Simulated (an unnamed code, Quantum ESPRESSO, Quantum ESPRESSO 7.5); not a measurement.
# Thickness dependence of honeycomb InAs

What does each added layer of honeycomb InAs bring in screening, and what does it do to the gap?

Method: plane-wave DFT, PBE, SG15 norm-conserving pseudopotentials (geometry by the unnamed code with PAW datasets; geometry under PBE and PBE-D3(BJ)), in Quantum ESPRESSO 7.5.

## 1. Starting point

The cell holds 2 atoms: 1 As and 1 In. Its edges and angles: a = 4.360 Å, b = 4.360 Å, c = 17.660 Å, α = 90.0°, β = 90.0°, γ = 120.0°. It derives from InAs. Vacuum lies along c.

This sheet is a model structure: its symmetry is held, and its stability is not tested here.

## 2. Relaxation with the unnamed code, 1 layer

A relaxation in the unnamed code fixes the structure of this slab for the runs on it.

input.yaml

```yaml
crystal:
  lattice:
    - [4.36, 0.0, 0.0]
    - [-2.18, 3.7758707605, 0.0]
    - [0.0, 0.0, 17.66]
  atoms:
    - { symbol: As, position: [0.6666666667, 0.3333333333, 0.4813137033] }
    - { symbol: In, position: [0.3333333333, 0.6666666667, 0.5186862967] }
kpoints:
  mp_grid: { grid: [6, 6, 1] }
hamiltonian:
  xc: pbe
scf:
  occupations: { method: fermi_dirac, width: 0.05 }
  convergence: { dr2_threshold: 1.0e-08 }
efield:
  axis: 3
  dipole_correction: true
  ramp_position: 0.97
  ramp_width: 0.04
relax:
  f_tol: 0.01
  cell: { fix: [c, alpha, beta] }
output:
  write_potential: true
  write_density: true
  volumetric_format: npy
```

Started as:

```
$ dft run input.yaml --threads 4 --pin off --max-ram 8192MiB --backend cpu --events-out ev --progress --plain --runs-dir out
```

Numbers of over 12 decimals in the logs are rounded to 6 here.

Log:

```text
Warning: relax.cell: scf.convergence.dr2_threshold = 1e-8 eV is looser than the 2e-10 eV advised for a relaxation that steers and ends on the stress (1e-10 eV for each atom of the cell: 2). What an SCF threshold leaves in a stress goes as its square root, and in the free energy as the threshold itself, and one threshold admits the most on a small cell: [figures from the program's tests cut] Set scf.convergence.dr2_threshold to 2e-10 eV or tighter. The threshold is an SCF's pass mark: one that does not reach it within its budget of iterations ends unconverged, or closes short of it on a stop that the run arms, and scf.convergence.dr2_threshold's page says what that costs each kind of run
Engine: dft, aarch64-unknown-linux-gnu
Pseudopotentials: kind: paw
Pseudopotential: As, paw, valence charge 15, recommended cutoff 420 eV (normal), As.paw
Pseudopotential: In, paw, valence charge 13, recommended cutoff 420 eV (normal), In.paw
Functional definition: PBE
  parameter kappa = 0.804
  parameter beta = 0.066725
  exchange = pbe_x(kappa = kappa, mu = beta*pi^2/3)
  correlation = pbe_c(beta = beta)
Crystal: 2 atoms, lattice volume = 290.733 Å³
Basis set: ecut = 420 eV, 5717 PW (Γ), exchange–correlation on 60×60×240 points (8 copies of the dense FFT grid, shifted against one another)
Bands: 18, of which v1, the nominal top of the filled ones, is band 14 counted from 1 (13 counted from 0)
Symmetry: 6 space group operations
Space group: P3m1 (ITA 156), of the structure as read, at distance tolerance 6.6e-5 Å
k-points: 7 of 36 (time reversal used)
Non-local potential: As, projectors of the file, l = 0: 2, l = 1: 2, l = 2: 3, l = 3: 1
Non-local potential: In, projectors of the file, l = 0: 2, l = 1: 2, l = 2: 2, l = 3: 2
PAW form: soft (Blöchl's): semilocal exchange-correlation on the pseudo side does not see the compensation charge
PAW one-centre angular grid: As, 590 points (default); XC on 64 Gauss nodes
PAW one-centre angular grid: In, 590 points (default); XC on 64 Gauss nodes
Initial density: superposition of atomic densities (neutral atoms: chi_scale 0, normalization atom), corrected by the library's trained network
Initial wavefunctions: pseudopotential atomic-orbital guess
Functional: x = pbe(κ = 0.804, μ = 0.219515), c = pbe(β = 0.066725)
SCF iter   1: F=—  HF=-10453.649933 eV  |F-HF|=—  |Δ(HF+E_count)|=         —  Δρ=1.60e-3  dr2=1.27e-2  ethr=1.77e-3  p=0.069 e·Å  D=4.32e-2 V/Å  ΔV_dip=-0.76 eV  dr2_dipole=1.93e-5  V_vac-E_F(+/−)=4.14/4.90 eV  ⟨swp⟩=6.9  Hψ=726  notcnv=0
efield: sawtooth ramp at fractional position 0.9700 (set: `efield.ramp_position`, or a place that a band, a saddle search or an elastic batch's reference lends), width 0.0400; the density the first Hamiltonian is built on has a dipole p = 0.069 e·Å; the dipole correction subtracts the counter field D = 4.32e-2 V/Å, which shifts the + side's vacuum level by -0.76 eV against the − side's; the planar-averaged density in the ramp window peaks in size at 1.3e-5 e/Å³
preconditioner: auto → Resta (q_TF=auto, 1.847 Å⁻¹)  ε∞=1.5  [insulator: Δε(μ)=0.758 eV  Ē_g=13.582 eV  σ=0.050 eV  W_gap=1.00  n_scr=40 (ndim 8)  ℏωp=9.2 eV  f_vac=0.735  D(μ)=0.00/eV (n_scr^D=0)  ε∞_Penn≈1.5  vacuum switching on, ρ_ref=1.3e-2 e/Å³]
SCF iter   2: F=—  HF=-10453.652312 eV  |F-HF|=—  |Δ(HF+E_count)|=   2.38e-3  Δρ=7.06e-4  dr2=2.90e-3  ethr=4.54e-5  p=0.070 e·Å  D=4.34e-2 V/Å  ΔV_dip=-0.77 eV  dr2_dipole=4.80e-4  V_vac-E_F(+/−)=4.19/4.96 eV  ⟨swp⟩=2.6  Hψ=239  notcnv=0
SCF iter   3: F=—  HF=-10453.653574 eV  |F-HF|=—  |Δ(HF+E_count)|=   1.26e-3  Δρ=4.29e-4  dr2=2.21e-3  ethr=1.03e-5  p=0.086 e·Å  D=5.37e-2 V/Å  ΔV_dip=-0.95 eV  dr2_dipole=2.73e-4  V_vac-E_F(+/−)=4.10/5.05 eV  ⟨swp⟩=2.0  Hψ=217  notcnv=0
SCF iter   4: F=—  HF=-10453.653719 eV  |F-HF|=—  |Δ(HF+E_count)|=   1.45e-4  Δρ=1.40e-4  dr2=7.46e-5  ethr=7.89e-6  p=0.082 e·Å  D=5.13e-2 V/Å  ΔV_dip=-0.91 eV  dr2_dipole=6.18e-6  V_vac-E_F(+/−)=4.14/5.05 eV  ⟨swp⟩=2.1  Hψ=170  notcnv=0
SCF iter   5: F=—  HF=-10453.653858 eV  |F-HF|=—  |Δ(HF+E_count)|=   1.39e-4  Δρ=3.58e-5  dr2=5.42e-6  ethr=2.66e-7  p=0.084 e·Å  D=5.25e-2 V/Å  ΔV_dip=-0.93 eV  dr2_dipole=1.85e-7  V_vac-E_F(+/−)=4.13/5.06 eV  ⟨swp⟩=2.3  Hψ=179  notcnv=0
SCF iter   6: F=—  HF=-10453.653891 eV  |F-HF|=—  |Δ(HF+E_count)|=   3.26e-5  Δρ=9.05e-6  dr2=2.83e-7  ethr=1.94e-8  p=0.084 e·Å  D=5.25e-2 V/Å  ΔV_dip=-0.93 eV  dr2_dipole=8.20e-9  V_vac-E_F(+/−)=4.13/5.06 eV  ⟨swp⟩=3.0  Hψ=237  notcnv=0
SCF iter   7: F=—  HF=-10453.653892 eV  |F-HF|=—  |Δ(HF+E_count)|=   1.09e-6  Δρ=1.83e-6  dr2=1.16e-8  ethr=1.01e-9  p=0.084 e·Å  D=5.24e-2 V/Å  ΔV_dip=-0.93 eV  dr2_dipole=1.15e-10  V_vac-E_F(+/−)=4.13/5.06 eV  ⟨swp⟩=3.0  Hψ=206  notcnv=0
SCF iter   8: F=-10453.653892 eV  HF=-10453.653892 eV  |F-HF|=2.68e-9  |Δ(HF+E_count)|=   7.37e-8  Δρ=6.92e-7  dr2=1.40e-9  ethr=3.57e-11  p=0.084 e·Å  D=5.24e-2 V/Å  ΔV_dip=-0.93 eV  dr2_dipole=1.76e-11  V_vac-E_F(+/−)=4.13/5.06 eV  ⟨swp⟩=8.4  Hψ=742  notcnv=0
SCF 1 converged in 8 iterations: F = -10453.653892 eV  dr2 = 1.40e-9
  greatest PAW one-centre occupation: 0.999 electrons in one spin orbital (limit 2), on the As atom at site 0 (counted from 0), in its partial waves of l = 2
relax step   1: F+E_penalty+E_count = -10453.65389226 eV  Δ(F+E_penalty+E_count) = +0.000e0 eV  max|allowed force component| = 4.199e-3 eV/Å  Δτ_max = 0.0000 Å  P = +0.001 GPa  Ω = 290.733 Å³  fix = [c, alpha, beta]  reactions: c +0.001 GPa  (8 SCF iters, accepted)
Initial density: handed on by an earlier stage of this run
Initial wavefunctions: pseudopotential atomic-orbital guess (no wavefunctions were taken with the density)
iter 1 solved again at ethr=1.33e-8 eV; its pass at ethr=3.10e-3 eV (dr2=3.71e-6 eV) is discarded
SCF iter   1: F=—  HF=-10453.653899 eV  |F-HF|=—  |Δ(HF+E_count)|=         —  Δρ=6.84e-7  dr2=1.36e-9  ethr=1.33e-8  p=0.084 e·Å  D=5.24e-2 V/Å  ΔV_dip=-0.93 eV  dr2_dipole=1.93e-11  V_vac-E_F(+/−)=4.13/5.06 eV  ⟨swp⟩=5.1  Hψ=1154  notcnv=0
efield: sawtooth ramp at fractional position 0.9700 (set: `efield.ramp_position`, or a place that a band, a saddle search or an elastic batch's reference lends), width 0.0400; the density the first Hamiltonian is built on has a dipole p = 0.084 e·Å; the dipole correction subtracts the counter field D = 5.24e-2 V/Å, which shifts the + side's vacuum level by -0.93 eV against the − side's; the planar-averaged density in the ramp window peaks in size at 8.6e-8 e/Å³
preconditioner: auto → Resta (q_TF=auto, 1.847 Å⁻¹)  ε∞=1.5  [insulator: Δε(μ)=0.799 eV  Ē_g=13.642 eV  σ=0.050 eV  W_gap=1.00  n_scr=40 (ndim 8)  ℏωp=9.2 eV  f_vac=0.734  D(μ)=0.00/eV (n_scr^D=0)  ε∞_Penn≈1.5  vacuum switching on, ρ_ref=1.3e-2 e/Å³]
SCF iter   2: F=-10453.653892 eV  HF=-10453.653892 eV  |F-HF|=5.82e-11  |Δ(HF+E_count)|=   6.40e-6  Δρ=2.03e-7  dr2=2.66e-10  ethr=4.86e-12  p=0.084 e·Å  D=5.24e-2 V/Å  ΔV_dip=-0.93 eV  dr2_dipole=1.66e-11  V_vac-E_F(+/−)=4.13/5.06 eV  ⟨swp⟩=12.0  Hψ=916  notcnv=0
SCF 2 converged in 2 iterations: F = -10453.653892 eV  dr2 = 2.66e-10
relax step   2: F+E_penalty+E_count = -10453.65389226 eV  Δ(F+E_penalty+E_count) = -1.733e-9 eV  max|allowed force component| = 4.199e-3 eV/Å  Δτ_max = 0.0000 Å  P = +0.001 GPa  Ω = 290.733 Å³  fix = [c, alpha, beta]  reactions: c +0.001 GPa  stress off target by 1.41e-3 GPa on what of the cell is left free  SCF on the basis re-selected at this cell (its energy is not comparable with the rows above)  (2 SCF iters)
basis re-selected at this cell: Δ(F+E_penalty+E_count) = -1.733e-9 eV, ΔP = -0.000 GPa vs the last step (what re-selecting the basis moved, of the pressure what is left beyond the Pulay correction that the steps carried, after the strain that the cell walked since its last selection, with what the two solves' SCF thresholds leave and, on support functions, any second-order correction that the steps lacked; it is no m [...]
SCF converged after 2 iterations
Free energy (F): -10453.653892 eV
Harris-Foulkes:  -10453.653892 eV  (|F-HF|=5.82e-11)
Internal energy: -10453.653858 eV  (E = F + TS)
E sigma→0 (E₀):  -10453.653875 eV
Entropy (-TS):   -0.000034 eV (-0.017 meV/atom)
Fermi energy:    -2.251403 eV
Dipole field:    D = 0.052407 V/Å  (p = 0.084202 e·Å, saw-weighted, corrected)
Work function:   Φ+ = 4.1346 eV   Φ− = 5.0601 eV
Levels:          The Fermi level and band energies are counted from a zero that moves with the ramp; work functions are not
--- Per-component energies (eV) ---
  E_band       = -589.625793
  E_kinetic    = 343.863303
  E_local      = -12975.262337  (includes V_loc(G=0)·N_el)
  E_nonlocal   = -303.931207
  E_hartree    = 6296.281778
  E_xc         = -293.284371
  E_vxc        = -176.695813  (∫ρ·V_xc dr)
  E_paw        = -5989.219214  (= ΣΔE_a)
  E_vpaw       = -69.942962  (= ΣTr[D̂ρ^β])
  E_aug_tail   = 0.000035  (compensation charges beyond the density's cutoff)
  E_efield     = 0.002206  (sawtooth field / dipole correction)
  E_vefield    = -0.220142  (∫n·V_field dr)
  E_ewald      = 2467.895947
  E_smearing   = -0.000034  (= −TS)
  E_closure    = -0.000000  (closes the sum)
  Σ components = -10453.653892   (vs F -10453.653892, Δ=0.00e0)
--- Forces (eV/Å), atoms counted from 1 ---
  atom   1  As     0.00000000     0.00000000    -0.00420057
  atom   2  In     0.00000000    -0.00000000     0.00419656
  max |Σ_I F_I| component: 4.01e-6 eV/Å
--- Stress (GPa, compression-positive) ---
        0.001413       0.000000       0.000000
        0.000000       0.001413      -0.000000
       -0.000000      -0.000000       0.001453
  P = ⅓ Tr σ = 0.0014 GPa (0.014 kbar)
--- Band table (eV; the first three rows and the last of 7) ---
  k-point 0: bands = [... 10 lower, -13.0137, -4.9131, -2.6853, -2.6853, -1.8863, 0.5488, 2.1830, 2.2947]
  k-point 1: bands = [... 10 lower, -12.8108, -5.3635, -3.7825, -3.0646, -0.6275, 0.7330, 1.9726, 2.4527]
  k-point 2: bands = [... 10 lower, -12.3085, -6.8697, -3.6517, -3.5131, -0.5857, 0.3682, 2.4719, 3.3377]
  k-point 6: bands = [... 10 lower, -11.7984, -7.6468, -5.1977, -2.6869, -0.8714, 2.4378, 2.9752, 3.5174]
--- Relaxed structure (1 steps of the walk, 1 accepted, 1 SCFs on fresh bases) ---
  F+E_penalty+E_count = -10453.65389226 eV   max|allowed force component| = 4.199e-3 eV/Å   (the final SCF, on the basis selected at the relaxed cell)
  cell:  # Å, volume = 290.7330 Å³
    - [4.360000, 0.0, 0.0]
    - [-2.180000, 3.775871, 0.0]
    - [0.0, 0.0, 17.66]
  atoms:
    - { symbol: As, position: [0.666667, 0.333333, 0.481314] }
    - { symbol: In, position: [0.333333, 0.666667, 0.5186862967] }
```

Run time: 2.5 s. Hardware: 4 threads of Arm Neoverse V1, shared host; peak memory 0.49 GiB.

Little changed from the start: no atom moved by 0.005 Å and no cell edge by 0.1 %.

This step gave:

| Quantity | Value |
| --- | --- |
| free energy | -10453.6539 eV |
| Fermi energy | -2.251 eV |
| gap by band count | 0.7989 eV |
| symmetry operations | 6 |
| dipole along the normal | 0.08420 e·Å |
| vacuum level at the upper face over a Fermi level inside the gap | 4.135 eV |
| vacuum level at the lower face over a Fermi level inside the gap | 5.060 eV |

(Continued in part 2 of 7.)

[Logs are printed without paths, hosts, clocks, repeated set-up lines and the standing remarks that a program may print on its own settings, such as how far it seeks lower states.]

[Hosts, paths, dates, database ids (printed as entryN), source tags and the programs' standing remarks are cut or masked in the printed files.]

[Maps of the electrostatic potential energy from the unnamed code leave out the sawtooth potential of an applied field or a dipole correction, so their vacuum need not be flat; planar profiles and work functions include it.]
